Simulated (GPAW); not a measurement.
# BN in line between two Sc chains: current against bias, fitted and tested on a withheld row

System: BN in line between two Sc chains, 12 Sc, 1 B and 1 N in the cell. Cell as run: a = 9.000, b = 9.000, c = 36.103 Å, angles 90.0, 90.0, 90.0°, 14 atoms. From the study “The basis that the transmission of BN in line between two Sc chains needs”.

Method: GPAW LCAO, PAW setups; Landauer transmission from Green's functions with principal layers (ASE), zero bias; GPAW LCAO, PAW setups; Landauer transmission from Green's functions with principal layers (ASE), zero bias (GPAW 26.7.0). Settings shared by all rows: DZP basis, PBE, grid spacing 0.18 Å, smearing width 0.1 eV, energies (-2, 2, 0.05) eV, broadening 0.0001 eV, 1×1×2 SCF mesh, 10 k-points along the leads, period 11.2 Å, temperature 500 K. The geometry was built from estimated bond lengths and not relaxed, so the numbers describe this model structure. The run had no spin polarisation, so a magnetic state, which chains and small molecules with open shells often have, wasn't tested. The currents use the zero-bias T(E) throughout, which holds only while the bias is small against the distance to the nearest feature.

Current through one cell, from the zero-bias transmission. not self-consistent under bias; the bias window is split evenly.

The table, with one value held back:

| bias (V) | current (μA) |
| --- | --- |
| 0.1 | 10.25 |
| 0.2 | 20.32 |
| 0.5 | ? |
| 1 | 79.06 |
| 1.5 | 90.85 |
| 2 | 92.34 |

Q: Fit the rows given and predict the current at bias = 0.5 V.

**Law.** With a transmission fixed at zero bias and a window split evenly, the current is odd in the bias: the first term is the conductance and the next ones follow the change of the transmission across the window. In symbols, I = c1 V + c3 V³ + c5 V⁵, with current in μA.

**Fit.** Least squares on 5 rows gives c1 = 99.7674, c3 = -22.7098 and c5 = 2.3285.

| bias (V) | computed | fit | computed − fit |
| --- | --- | --- | --- |
| 0.1 | 10.25 | 9.954 | 0.296 |
| 0.2 | 20.32 | 19.773 | 0.547 |
| 1 | 79.06 | 79.386 | -0.326 |
| 1.5 | 90.85 | 90.688 | 0.162 |
| 2 | 92.34 | 92.368 | -0.028 |

In this fit the linear term is a conductance of 1.29 G₀ (G₀ = 77.48 μS).

**Prediction.** At bias = 0.5 V the law predicts 47.118 μA. The computed value is 48.10 μA, 0.982 above the prediction (2.1 % of it). The row lies between fitted rows, so this is an interpolation. The miss is 3 times the rms residual of the fit, 0.323.

Cost of the run (GPAW, transmission, PBE, LCAO, Sc12BN, 14 atoms, k-mesh 1×1×2, basis dzp, transverse mesh 1×1): 6 min of wall time on 1 thread of Arm Neoverse V1, shared host.

[Hosts, paths, dates, database ids (printed as entryN), source tags and the programs' standing remarks are cut or masked in the printed files.]
